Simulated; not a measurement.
```
Lattice dynamics of Ca2BrCl (built on the sites of a database entry of CaCl)
1.0
     3.66215    0.00000    0.00000
     0.00000    3.66215    0.00000
     0.00000    0.00000    7.88671
Ca Cl Br
2 1 1
Direct
  0.00000 0.50000 0.18189
  0.50000 0.00000 0.79013
  0.00000 0.50000 0.66125
  0.50000 0.00000 0.36673
# method: DFT LDA, scalar-relativistic, plane waves, PAW
# program: unnamed code
# settings of one run: cutoff 420 eV, 12×12×6 k-mesh, 4×4×2 q-mesh, Methfessel-Paxton occupations, smearing width 0.2 eV
# cost: 5 runs, 13 min in all on 8 threads of AMD EPYC 7R43, shared host (the runs of this entry)
# notes: The structure was built from a prototype and need not be the compound’s stable phase. The program’s warnings: eigensolver not converged and phonon interpolation lacks quadrupole term. With no gap, or one that is small against the smearing, the frequencies hang on the k mesh and the smearing, most of all near Kohn anomalies. A phonon run warned that its eigensolver left some bands unconverged in a pass. The starting cell was built on a prototype and not taken from a measurement, so the phase need not exist. These are harmonic frequencies at zero temperature: anharmonic shifts, linewidths and thermal expansion are left out.
# space group after relaxation (within 0.01 Å): P4mm
# volume per atom: 26.4 Å³
# electronic character: no gap on this mesh
# highest optical mode at the zone centre (no LO-TO term): 203 cm⁻¹
# lowest optical zone-centre mode: 75.8 cm⁻¹
# lowest mode on the q mesh (acoustic modes at Γ apart): 39.0 cm⁻¹
# highest frequency on the path or at a solved wavevector: 236 cm⁻¹
# imaginary modes on the 4×4×2 q mesh: none
```

[Logs are printed without paths, hosts, clocks, repeated set-up lines and the standing remarks that a program may print on its own settings, such as how far it seeks lower states.]

[Hosts, paths, dates, database ids (printed as entryN), source tags and the programs' standing remarks are cut or masked in the printed files.]
